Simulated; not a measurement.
# linear Sn chain: one chain at several levels of theory, part 2 of 4

Aim: how far do the period, the moment and the conductance of the linear Sn chain depend on the functional, the datasets and spin-orbit coupling, and at what cost?

DFT PBE, plane waves, PAW; relaxation of a chain's period (the session's first sound run).

So far. Step 2 (Relaxation of atoms and period, level PBE, cutoff 420 …): The cell's length comes to 2.787 Å with no moment.

## Step 3: The perfect wire, level PBE, cutoff 420 eV

This step: DFT PBE, plane waves, PAW; channels and complex bands of a perfect chain.

At the relaxed period the Bloch states of the perfect chain are found at each energy: those that move forward count the open channels, and those that decay describe how a disturbance dies away inside the wire itself. An energy step of 0.035 eV is under the 0.039 eV that the program asks for its thermal average at 300 K.

File input.yaml:

```yaml
crystal:
  lattice:
    - [7.5, 0.0, 0.0]
    - [0.0, 7.5, 0.0]
    - [0.0, 0.0, 2.7874445504]
  atoms:
    - { symbol: Sn, position: [0.5, 0.5, 0.0] }
kpoints:
  mp_grid: { grid: [1, 1, 29] }
  band_path: { path: ["Γ", Z], npoints: 60 }
scf:
  occupations: { method: fermi_dirac, width: 0.05 }
hamiltonian:
  xc: pbe
output:
  transmission:
    e_range: [-2, 2]
    de: 0.035
    kmesh: [1, 1]
    reduced_basis: true
    leads: [[0, 0]]
  dos: { projected: true, e_range: [-6, 4] }
  write_potential: true
  write_density: true
  volumetric_format: npy
  elf: true
```

Run with:

```
> dft run input.yaml --threads 4 --pin off --max-ram 8192MiB --backend cpu --events-out ev --progress --plain --runs-dir out
```

Numbers of over 12 decimals in the logs are rounded to 6 here.

Log:

```text
[...]
Crystal: 1 atoms, lattice volume = 156.794 Å³
Basis set: ecut = 420 eV, 3129 PW (Γ)
Bands: 11, of which v1, the nominal top of the filled ones, is band 7 counted from 1 (6 counted from 0)
Symmetry: 16 space group operations
[...]
k-points: 15 of 29
[...]
SCF iter   1: F=—  HF=-6022.832337 eV  |F-HF|=—  |Δ(HF+E_count)|=         —  Δρ=1.40e-3  dr2=4.59e-3  ethr=1.77e-3  ⟨swp⟩=6.0  Hψ=1175  notcnv=0
[...]
SCF iter   6: F=-6022.831583 eV  HF=-6022.831583 eV  |F-HF|=1.14e-9  |Δ(HF+E_count)|=   9.85e-8  Δρ=1.17e-6  dr2=1.17e-9  ethr=3.77e-10  ⟨swp⟩=2.0  Hψ=691  notcnv=0
SCF 1 converged in 6 iterations: F = -6022.831583 eV  dr2 = 1.17e-9
[...]
NSCF: frozen V_eff on 61 k-points
transmission: 4 of 24 steps passed
transmission: 8 of 24 steps passed
[...]
transmission: 24 of 24 steps passed
WARN: The output density's exchange-correlation potential varies sharply where the density is thin. Do not read a vacuum level from v_tot or v_xc, or from such a field of the output density. On a cell that repeats whose density bears no net charge and no dipole along the vacuum's axis use v_es (v_loc + v_h of the components); under efield.dipole_correction with no amplitude use v_es + v_field, which holds any externa [...]
SCF converged after 6 iterations
Free energy (F): -6022.831583 eV
[...]
Internal energy: -6022.820303 eV  (E = F + TS)
E sigma→0 (E₀):  -6022.825943 eV
Entropy (-TS):   -0.011280 eV (-11.280 meV/atom)
Fermi energy:    -1.732806 eV
[...]
--- Band table (eV; the first three rows and the last of 15) ---
  k-point 0: bands = [... 3 lower, -22.8928, -22.8928, -9.9878, -2.5106, -2.5106, 1.2713, 2.6196, 4.0048]
  k-point 1: bands = [... 3 lower, -22.8961, -22.8961, -9.9648, -2.4848, -2.4848, 1.2937, 2.6421, 4.0268]
  k-point 2: bands = [... 3 lower, -22.9056, -22.9056, -9.8957, -2.4075, -2.4075, 1.3608, 2.7098, 4.0928]
  k-point 14: bands = [... 3 lower, -23.0137, -22.7250, -5.2873, -4.1607, 1.2939, 1.2939, 4.7280, 4.7280]
--- Transmission ---
  basis      : 497 plane waves across, 4 finite elements along
  points     : 1, standing for a mesh of 1 x 1
  filling    : by the input's occupations and mesh, since the crystals that have channels conduct as metals do. If one of these is a semiconductor, that mesh has misplaced its level
  energies   : 115 from -2.000000 to 1.990000 eV about the Fermi level, 0.035000 eV apart; the leads are filled to 0.000000 eV, and channels, transmission and decay are at -0.005000 eV
  crystal 0  : Sn1, at the sites [0, 0], period 2.7874 Å: whole cells are its period
    offset         : up to 0.0000 Å between an atom of the period and one for which it stands
    filled         : 9.5 meV over the level at which it is neutral
    channels       : 3.000000e0 a spin
    conductance    : 4.1323e14 S/m² at 300 K; may be off by some 0.0 % by where its bands' edges are placed, 0.0 % from the distance to neutral
```

Elapsed: 9.1 s, on 4 threads of Arm Neoverse V2, shared host; peak memory 0.47 GiB.

Numbers from this step:

| Property | Result |
| --- | --- |
| energy at zero smearing | -6022.8259 eV |
| channels at the energy nearest the Fermi level, one spin | 3 |
| conductance of the lead as this run defines it | 3.000 G₀ |
| band gap | 0 eV |

Open channels of the lead, one spin against energy, zero at the Fermi level:

| energy (eV) | open channels of the lead, one spin |
| --- | --- |
| -2.000 | 1 |
| -1.895 | 1 |
| -1.790 | 1 |
| -1.685 | 1 |
| -1.615 | 1 |
| -1.510 | 1 |
| -1.405 | 1 |
| -1.300 | 1 |
| -1.195 | 1 |
| -1.090 | 1 |
| -0.985 | 1 |
| -0.915 | 1 |
| -0.810 | 1 |
| -0.705 | 3 |
| -0.600 | 3 |
| -0.495 | 3 |
| -0.390 | 3 |
| -0.285 | 3 |
| -0.215 | 3 |
| -0.110 | 3 |
| -0.005 | 3 |
| 0.100 | 3 |
| 0.205 | 3 |
| 0.310 | 3 |
| 0.415 | 3 |
| 0.485 | 3 |
| 0.590 | 3 |
| 0.695 | 3 |
| 0.800 | 3 |
| 0.905 | 3 |
| 1.010 | 3 |
| 1.115 | 3 |
| 1.185 | 3 |
| 1.290 | 3 |
| 1.395 | 3 |
| 1.500 | 3 |
| 1.605 | 3 |
| 1.710 | 3 |
| 1.815 | 3 |
| 1.885 | 3 |

The slowest values at each energy, most degenerate partners merged, listed up to 1.5 1/Å. Im kz of the slowest decaying states against energy, zero at the Fermi level:

```
energy (eV)  decay 1 (Å⁻¹)  decay 2 (Å⁻¹)  decay 3 (Å⁻¹)  decay 4 (Å⁻¹)
     -2.000          0.526           1.16           1.31           1.42
     -1.790          0.480           1.14           1.28           1.41
     -1.615          0.437           1.12           1.26           1.39
     -1.405          0.380           1.09           1.24           1.38
     -1.195          0.310           1.06           1.22           1.36
     -0.985          0.219           1.04           1.20           1.34
     -0.810         0.0865           1.01           1.18           1.32
     -0.600          0.986           1.15           1.31           1.32
     -0.390          0.957           1.13           1.29           1.30
     -0.215          0.932           1.11           1.27           1.28
     -0.005          0.901           1.08           1.25           1.26
      0.205          0.869           1.05           1.23           1.23
      0.415          0.836           1.03           1.21           1.21
      0.590          0.807           1.00           1.19           1.19
      0.800          0.771          0.976           1.17           1.17
      1.010          0.733          0.946           1.14           1.15
      1.185          0.700          0.921           1.12           1.13
      1.395          0.659          0.890           1.09           1.11
      1.605          0.614          0.858           1.07           1.08
      1.815          0.566          0.825           1.04           1.06
```

Electronic bands along the path, in eV, zero at the Fermi level:

| point | band 6 | band 7 | band 8 | band 9 | band 10 | band 11 |
| --- | --- | --- | --- | --- | --- | --- |
| Γ | -8.26 | -0.78 | -0.78 | 3.00 | 4.35 | 5.74 |
| halfway | -7.02 | 0.53 | 0.53 | 3.75 | 4.28 | 5.54 |
| Z | -3.42 | -2.58 | 3.06 | 3.06 | 6.42 | 6.42 |

The electronic bands as a text plot (rows in eV, shown from -8.0 to 5.2 only):

```
    4.9 |              ************       *****
    4.4 |**************            *******
    3.8 |                   *********
    3.3 |*******************         ***                       **
    2.7 |                               **             ********
    2.2 |                                 **       ****
    1.6 |                                   *******
    1.1 |                               ***** ***
    0.5 |                         ******         **
    0.0 |                *********                 *
   -0.6 |****************                           ***
   -1.1 |                                              ***
   -1.7 |                                                 **
   -2.2 |                                                   ****
   -2.8 |                                                       *
   -3.3 |                                                      **
   -3.9 |                                                  ****
   -4.4 |                                               ***
   -5.0 |                                           ****
   -5.5 |                                       ****
   -6.1 |                                  *****
   -6.6 |                             *****
   -7.2 |                       ******
   -7.7 |             **********
         Γ                                                      Z
```

ELF in the ca plane at fractional y = 0.500, with atoms of Sn within 0.2 Å of it. It is the smooth field of the valence electrons, not physical close to the nuclei.

Ten even steps from '0' (0.00) to '9' (0.56), each cell a mean:
```
00000000000000
00000000000000
11111100011111
43332221222333
66554333334556
99876554556789
99998766678999
88889877789888
66667888887666
44566688866654
00145678765410
00025678765200
00135678765310
22456678766542
66666788876666
77788887888877
99998876788999
99987655567899
77765443445677
44433222223344
22211111111122
00000000000000
00000000000000
00000000000000
```
Columns run along c (2.8 Å), rows up along a (7.5 Å). Atoms in or near the plane, at fractional coordinates: Sn at (0.00, 0.50).

Electrostatic potential energy in the ca plane at fractional y = 0.500, with atoms of Sn within 0.2 Å of it. With pseudopotentials it is smooth inside the atoms' cores, unlike the true potential.

Values in eV, 24 rows by 14 columns, each cell a mean:
```
  3   3   3   3   3   3   3   3   3   3   3   3   3   3
  3   3   3   3   3   3   3   3   3   3   3   3   3   3
  3   3   3   3   3   3   3   3   3   3   3   3   3   3
  2   2   2   2   3   3   3   3   3   3   3   2   2   2
  2   2   2   2   2   2   2   2   2   2   2   2   2   2
  1   2   2   2   2   2   2   2   2   2   2   2   2   2
  0   0   0   1   1   2   2   2   2   2   1   1   0   0
 -5  -4  -3  -2  -1   0   1   1   1   0  -1  -2  -3  -4
-16 -15 -13  -9  -5  -2  -1   0  -1  -2  -5  -9 -13 -15
-13 -15 -19 -19 -13  -7  -3  -2  -3  -7 -13 -19 -19 -15
 13  12   1 -16 -21 -13  -6  -5  -6 -13 -21 -16   1  12
 15  15  15  -8 -21 -17  -8  -6  -8 -17 -21  -8  15  15
 15  15   8 -13 -21 -15  -7  -5  -7 -15 -21 -13   8  15
 -2  -5 -14 -20 -17  -9  -4  -3  -4  -9 -17 -20 -14  -5
-19 -19 -17 -13  -7  -4  -2  -1  -2  -4  -7 -13 -17 -19
 -8  -7  -6  -4  -2  -1   0   1   0  -1  -2  -4  -6  -7
 -1  -1  -1   0   1   1   1   2   1   1   1   0  -1  -1
  1   1   1   2   2   2   2   2   2   2   2   2   1   1
  2   2   2   2   2   2   2   2   2   2   2   2   2   2
  2   2   2   2   2   3   3   3   3   3   2   2   2   2
  3   3   3   3   3   3   3   3   3   3   3   3   3   3
  3   3   3   3   3   3   3   3   3   3   3   3   3   3
  3   3   3   3   3   3   3   3   3   3   3   3   3   3
  3   3   3   3   3   3   3   3   3   3   3   3   3   3
```
Columns run along c (2.8 Å; values clipped at the 3rd and 97th percentile), rows up along a (7.5 Å). Atoms in or near the plane, at fractional coordinates: Sn at (0.00, 0.50).

Valence density in the ca plane at fractional y = 0.500, with atoms of Sn within 0.2 Å of it. It is the smooth field of the valence electrons, not physical close to the nuclei.

Ten steps, logarithmic in the rise over the least value, from '_' (0 e/Å³) to '@' (15 e/Å³), each cell a mean:
```
____________________________
____________________________
____________________________
____________________________
____________________________
____________________________
____________________________
..........__________........
----::::..............::::--
**++==--::::......::::--==++
%%%%##++==::::::::::==++##%%
@@@@%%**==--::::::--==**%%@@
@@%%##**==--::::::--==**##%%
##****==--::::::::::--==****
====--::::..........::::--==
::::......................::
....______________________..
____________________________
____________________________
____________________________
____________________________
____________________________
____________________________
____________________________
```
Columns run along c (2.8 Å), rows up along a (7.5 Å). Atoms in or near the plane, at fractional coordinates: Sn at (0.00, 0.50).

By hand: the program gives 4.1323 × 10^14 S/m² over the cell's cross-section of 56.25 Å² = 5.625 × 10^-19 m², so one cell conducts 2.324 × 10^-4 S. Divided by G0 = 2e²/h = 7.748 × 10^-5 S this is 3.00 G0, a resistance of 4.30 kΩ.

At the computed energy nearest the Fermi level there are 3 channels a spin, and the thermal average gives 3.00 G₀.

## Step 4: Relaxing the period

This step: DFT LDA, plane waves, PAW; relaxation of a chain's period.

The relaxation is repeated under another functional. LDA has no gradient terms and tends to overbind, so it marks the short end of the likely bond lengths.

File input.yaml:

```yaml
crystal:
  lattice:
    - [7.5, 0.0, 0.0]
    - [0.0, 7.5, 0.0]
    - [0.0, 0.0, 2.5854]
  atoms:
    - { symbol: Sn, position: [0.5, 0.5, 0.0], spin: 0.5 }
magnetization:
  spin_polarized: true
kpoints:
  mp_grid: { grid: [1, 1, 31] }
scf:
  occupations: { method: fermi_dirac, width: 0.05 }
hamiltonian:
  xc: lda
relax:
  cell: { fix: [a, b, alpha, beta, gamma] }
  max_steps: 60
```

Log:

```text
[...]
Crystal: 1 atoms, lattice volume = 145.429 Å³
Basis set: ecut = 420 eV, 2857 PW (Γ)
Bands: 12, of which v1, the nominal top of the filled ones, is band 7 counted from 1 (6 counted from 0)
Symmetry: 16 space group operations
[...]
k-points: 16 of 31
[...]
Starting moments: Σ|m| = 0.5 μB on 1 of 1 site
[...]
0.241520       0.000000       0.000000
        0.000000       0.241520       0.000000
        0.000000       0.000000      -0.006301
  P = ⅓ Tr σ = 0.1589 GPa (1.589 kbar)
--- Relaxed structure (5 steps of the walk, 5 accepted, 1 SCFs on fresh bases) ---
[...]
cell:  # Å, volume = 149.6363 Å³
    - [7.5, 0.0, 0.0]
    - [0.0, 7.5, 0.0]
    - [0.0, 0.0, 2.660202]
  atoms:
    - { symbol: Sn, position: [0.5, 0.5, 0.0] }
[key lines of the parts left out:]
SCF converged after 5 iterations
Magnetization: -0.0000 μB (7.0000 up, 7.0000 down)
Free energy (F): -5877.864539 eV
Fermi energy:    -1.935180 eV
```

It took 5.4 s on 4 threads; peak memory 0.37 GiB; 20 s of CPU time.

Relaxation path:

```csv
step,energy less that of the first step (eV),largest force component (eV/Å),pressure (GPa),volume (Å³)
1,0.0000,0.0000,0.87,145.43
2,-0.0246,0.0000,0.07,150.65
3,-0.0254,0.0000,0.12,150.05
4,-0.0256,0.0000,0.18,149.46
5,-0.0256,0.0000,0.16,149.64
6*,-0.0259,0.0000,0.16,149.64
```

Relaxation steps marked * repeat the geometry before them on a plane-wave basis chosen anew for their cell, so energy and pressure can jump there.

```csv
cell as run,before,after,change
c (Å),2.585,2.660,+2.9 %
```

Final coordinates:

```xyz
1
Lattice="7.5000 0.0000 0.0000 0.0000 7.5000 0.0000 0.0000 0.0000 2.6602" Properties=species:S:1:pos:R:3
Sn    3.7500    3.7500    0.0000
```

The cell's length comes to 2.660 Å, -4.6 % against the first run, with no moment.

The cell grew by 2.9 % in its periodic edges.

## Step 5: The wire at its relaxed period, level LDA, cutoff 420 eV

This step: DFT LDA, plane waves, PAW; channels and complex bands of a perfect chain.

The channels are counted again under LDA, at the period that it gave.

File input.yaml:

```yaml
crystal:
  lattice:
    - [7.5, 0.0, 0.0]
    - [0.0, 7.5, 0.0]
    - [0.0, 0.0, 2.6602017338]
  atoms:
    - { symbol: Sn, position: [0.5, 0.5, 0.0] }
kpoints:
  mp_grid: { grid: [1, 1, 31] }
  band_path: { path: ["Γ", Z], npoints: 60 }
scf:
  occupations: { method: fermi_dirac, width: 0.05 }
hamiltonian:
  xc: lda
output:
  transmission:
    e_range: [-2, 2]
    de: 0.035
    kmesh: [1, 1]
    reduced_basis: true
    leads: [[0, 0]]
  dos: { projected: true, e_range: [-6, 4] }
```

Log:

```text
[...]
Crystal: 1 atoms, lattice volume = 149.636 Å³
Basis set: ecut = 420 eV, 3009 PW (Γ)
Bands: 11, of which v1, the nominal top of the filled ones, is band 7 counted from 1 (6 counted from 0)
Symmetry: 16 space group operations
[...]
k-points: 16 of 31
[...]
k-point 15: bands = [... 3 lower, -23.1084, -22.7702, -5.2269, -4.4286, 1.4828, 1.4828, 4.8918, 4.8918]
--- Transmission ---
  basis      : 497 plane waves across, 4 finite elements along
  points     : 1, standing for a mesh of 1 x 1
[...]
crystal 0  : Sn1, at the sites [0, 0], period 2.6602 Å: whole cells are its period
[...]
filled         : 20.3 meV over the level at which it is neutral
    channels       : 3.000000e0 a spin
[...]
[key lines of the parts left out:]
SCF converged after 6 iterations
Free energy (F): -5877.864539 eV
Fermi energy:    -1.935417 eV
```

Elapsed: 9.5 s, on 4 threads; peak memory 0.48 GiB; 31 s of CPU time.

The open channels of the lead, one spin by energy, zero at the Fermi level:

```csv
energy (eV),"open channels of the lead, one spin"
-2.000,1
-1.895,1
-1.790,1
-1.685,1
-1.615,1
-1.510,1
-1.405,1
-1.300,1
-1.195,1
-1.090,1
-0.985,1
-0.915,3
-0.810,3
-0.705,3
-0.600,3
-0.495,3
-0.390,3
-0.285,3
-0.215,3
-0.110,3
-0.005,3
0.100,3
0.205,3
0.310,3
0.415,3
0.485,3
0.590,3
0.695,3
0.800,3
0.905,3
1.010,3
1.115,3
1.185,3
1.290,3
1.395,3
1.500,3
1.605,3
1.710,3
1.815,3
1.885,3
```

At the computed energy nearest the Fermi level there are 3 channels a spin, and the thermal average gives 3.00 G₀.

## Step 6: Relaxing the period, cutoff 500 eV

This step: DFT r2SCAN, plane waves, PAW; relaxation of a chain's period.

The relaxation is repeated under another functional. r2SCAN also reads the kinetic-energy density; it often gives larger moments and wider gaps than PBE, at a higher cost. Against the first PBE run of this kind, the cutoff is 500 eV against 420.

File input.yaml:

```yaml
crystal:
  lattice:
    - [7.5, 0.0, 0.0]
    - [0.0, 7.5, 0.0]
    - [0.0, 0.0, 2.5854]
  atoms:
    - { symbol: Sn, position: [0.5, 0.5, 0.0], spin: 0.5 }
magnetization:
  spin_polarized: true
kpoints:
  mp_grid: { grid: [1, 1, 31] }
scf:
  occupations: { method: fermi_dirac, width: 0.05 }
hamiltonian:
  xc: r2scan
relax:
  cell: { fix: [a, b, alpha, beta, gamma] }
  max_steps: 60
```

Log:

```text
[...]
Crystal: 1 atoms, lattice volume = 145.429 Å³
Basis set: ecut = 500 eV, 3729 PW (Γ), exchange–correlation on 240×240×80 points (64 copies of the dense FFT grid, shifted against one another)
Bands: 12, of which v1, the nominal top of the filled ones, is band 7 counted from 1 (6 counted from 0)
Symmetry: 16 space group operations
[...]
0.225303       0.000000       0.000000
        0.000000       0.225303       0.000000
        0.000000       0.000000       0.031211
  P = ⅓ Tr σ = 0.1606 GPa (1.606 kbar)
--- Relaxed structure (4 steps of the walk, 4 accepted, 1 SCFs on fresh bases) ---
[...]
cell:  # Å, volume = 151.3533 Å³
    - [7.5, 0.0, 0.0]
    - [0.0, 7.5, 0.0]
    - [0.0, 0.0, 2.690726]
  atoms:
    - { symbol: Sn, position: [0.5, 0.5, 0.0] }
[key lines of the parts left out:]
SCF converged after 6 iterations
Magnetization: 0.0000 μB (7.0000 up, 7.0000 down)
Free energy (F): -6037.043896 eV
Fermi energy:    -1.881458 eV
```

It took 17 s on 4 threads; peak memory 0.72 GiB; 63 s of CPU time.

Relaxation path:

```
step  energy less that of the first step (eV)  largest force component (eV/Å)  pressure (GPa)  volume (Å³)
   1                                   0.0000                          0.0000            1.21       145.43
   2                                  -0.0546                          0.0000            0.03       152.52
   3                                  -0.0558                          0.0000            0.10       151.77
   4                                  -0.0559                          0.0000            0.16       151.35
  5*                                  -0.0560                          0.0000            0.16       151.35
```

Relaxation steps marked * repeat the geometry before them on a plane-wave basis chosen anew for their cell, so energy and pressure can jump there.

| cell as run | before | after | change |
| --- | --- | --- | --- |
| c (Å) | 2.585 | 2.691 | +4.1 % |

The relaxed structure:

```xyz
1
Lattice="7.5000 0.0000 0.0000 0.0000 7.5000 0.0000 0.0000 0.0000 2.6907" Properties=species:S:1:pos:R:3
Sn    3.7500    3.7500    0.0000
```

The cell's length comes to 2.691 Å, -3.5 % against the first run, with no moment.

The cell grew by 4.1 % in its periodic edges.

(Continued in part 3 of 4.)

[Logs are printed without paths, hosts, clocks, repeated set-up lines and the standing remarks that a program may print on its own settings, such as how far it seeks lower states.]

[Hosts, paths, dates, database ids (printed as entryN), source tags and the programs' standing remarks are cut or masked in the printed files.]
